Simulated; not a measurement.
# The 2H-MoSSe bilayer (2H stacking) under a gate, part 2 of 2

Wanted: Fermi level and gate voltage of the 2H-MoSSe bilayer (2H stacking) as it is charged.

Plane-wave DFT, PBE-D3(BJ), built-in PAW.

So far. Step 11 (Gated layer, added electrons -10×10¹³ per cm²): Against the uncharged case this takes -7.86 V.

## Step 12: The series together

This step: plane-wave DFT, PBE-D3(BJ), built-in PAW; charging by gates.

The potential behind each gate is read from every run and counted from the uncharged case.

Voltage on the gate against the layer's Fermi level, from the uncharged case. Gate voltage against added electrons:

```
added electrons (10¹³ per cm²)  gate voltage (V)
                        -10.00             -7.86
                         -6.00             -4.89
                         -3.00             -2.65
                         -1.00             -1.15
                          0.00                 0
                          1.00              1.24
                          3.00              2.90
                          6.00              5.20
                         10.00              8.07
```

Charge step over voltage step between neighbouring densities. Total capacitance against added electrons:

```
added electrons (10¹³ per cm²)  total capacitance (µF/cm²)
                         -8.00                        2.15
                         -4.50                        2.15
                         -2.00                        2.13
                         -0.50                        1.40
                          0.50                        1.29
                          2.00                        1.94
                          4.50                        2.09
                          8.00                        2.23
```

Work function of the face away from the gate. The work function of the far face by added electrons:

```
added electrons (1e13 /cm²)  work function of the far face (eV)
                     -10.00                                4.45
                      -6.00                                4.43
                      -3.00                                4.42
                      -1.00                                4.41
                       0.00                                4.03
                       1.00                                3.64
                       3.00                                3.66
                       6.00                                3.70
                      10.00                                3.75
```

By hand: 10¹³ electrons per cm² are 0.001 e/Å², which by Gauss's law end a field of 0.181 V/Å. At 10×10¹³ holes per cm² the field towards a gate is 1.810 V/Å, which over the 5 Å from the outer atoms would drop 9.05 V; the run needs 7.86 V.

## Step 13: A changed input: kpoints.mp_grid.grid = [68, 68, 1]

This step: plane-wave DFT, PBE-D3(BJ), built-in PAW.

A run with a changed input: it repeats the earlier run at 1 × 10¹³ added electrons per cm² with kpoints.mp_grid.grid from [54, 54, 1] to [68, 68, 1].

Input file input.yaml:

```yaml
crystal:
  lattice:
    - [3.2142292138, 0.0, 0.0]
    - [-1.6071146069, 2.7836041527, 0.0]
    - [0.0, 0.0, 49.2580171783]
  atoms:
    - { symbol: Se, position: [0.3333333333, 0.6666666667, 0.4039951492] }
    - { symbol: Mo, position: [0.0, 0.0, 0.4387014345] }
    - { symbol: S, position: [0.3333333333, 0.6666666667, 0.4698194022] }
    - { symbol: Se, position: [0.0, 0.0, 0.5301673741] }
    - { symbol: Mo, position: [0.3333333333, 0.6666666667, 0.5648624735] }
    - { symbol: S, position: [0.0, 0.0, 0.5960048508] }
  periodic: [true, true, false]
  symmetry: { detect: true }
total_charge: -0.008947
kpoints:
  mp_grid: { grid: [68, 68, 1] }
hamiltonian:
  xc: pbe
  dispersion: d3bj
scf:
  occupations: { method: fermi_dirac, width: 0.02585 }
  convergence: { dr2_threshold: 1.0e-10 }
output:
  forces: true
  eigenvalues: true
  write_potential: true
  write_density: true
  volumetric_format: npy
external_charges:
  - { charge: 0, barrier: 10, axis: 3, height: 32.858, sigma: 0.25 }
  - { charge: 0.008947, axis: 3, height: 34.358, sigma: 0.5 }
```

Command:

```bash
dft run input.yaml --threads 4 --pin off --max-ram 16384MiB --backend cpu --events-out ev --progress --plain --runs-dir out
```

Elapsed: 8.2 min, on 4 threads of Arm Neoverse V1, shared host; peak memory 4.7 GiB; 33 min of CPU time.

This step gave:

| Item | Value |
| --- | --- |
| energy at zero smearing | -22661.3045 eV |
| potential beyond the upper barrier and gate, less the barrier, from the Fermi level | 4.162 eV |

```
                                                                                quantity  this run  earlier run  difference
potential beyond the upper barrier and gate, less the barrier, from the Fermi level (eV)     4.162        4.162           0
```

Nothing in the table moves by 0.01 in its unit. The run took 18 SCF cycles against 19.

## Step 14: The same run with other settings: kpoints.mp_grid.grid = [81, 81, 1]

Another changed input: it repeats the earlier run at 1 × 10¹³ added electrons per cm² with kpoints.mp_grid.grid from [54, 54, 1] to [81, 81, 1].

input.yaml: that of step 13 with these lines changed.

```diff
@@ -16,3 +16,3 @@
 kpoints:
-  mp_grid: { grid: [68, 68, 1] }
+  mp_grid: { grid: [81, 81, 1] }
 hamiltonian:
```

Elapsed: 12 min, on 4 threads; peak memory 6.3 GiB.

```
                                                                                quantity  this run  earlier run  difference
potential beyond the upper barrier and gate, less the barrier, from the Fermi level (eV)     4.162        4.162           0
```

Nothing in the table moves by 0.01 in its unit. The run took 18 SCF cycles against 19.

## Step 15: Summary of results

| Item | Value |
| --- | --- |
| gap with uncharged gates | 0.862 eV |
| gate voltage at 10×10¹³ holes per cm² | -7.86 V |
| gate voltage at 10×10¹³ electrons per cm² | +8.07 V |
| total capacitance near 8×10¹³ holes per cm² | 2.15 µF/cm² |

What this shows: Putting 10×10¹³ holes per cm² on the layer takes -7.86 V on the gate; how far the Fermi level moves against the bands is taken for single layers without spin and with an even electron count alone. Between the first holes and the first electrons the voltage runs over 2.39 V: the drop across the plates for that charge, plus the way of the Fermi level through the region of the 0.86 eV gap. The zero of the voltage lies where the smearing puts the uncharged Fermi level. Plates 5 Å apart would give 1.77 µF/cm² in vacuum; the computed total runs from 1.3 to 2.23 µF/cm². A value over that of the plates means that the screening charge has its centre outside the outer atoms; a low density of states works the other way. Few carriers sample few k-points, so the slopes at the lowest densities depend on the mesh and on the temperature. The gates are charged sheets behind model barriers, not atoms. Spin-orbit coupling is left out, which matters for the bands of elements this heavy.

[Logs are printed without paths, hosts, clocks, repeated set-up lines and the standing remarks that a program may print on its own settings, such as how far it seeks lower states.]

[Hosts, paths, dates, database ids (printed as entryN), source tags and the programs' standing remarks are cut or masked in the printed files.]

[Maps of the electrostatic potential energy from the program leave out the sawtooth potential of an applied field or a dipole correction, so their vacuum need not be flat; planar profiles and work functions include it.]
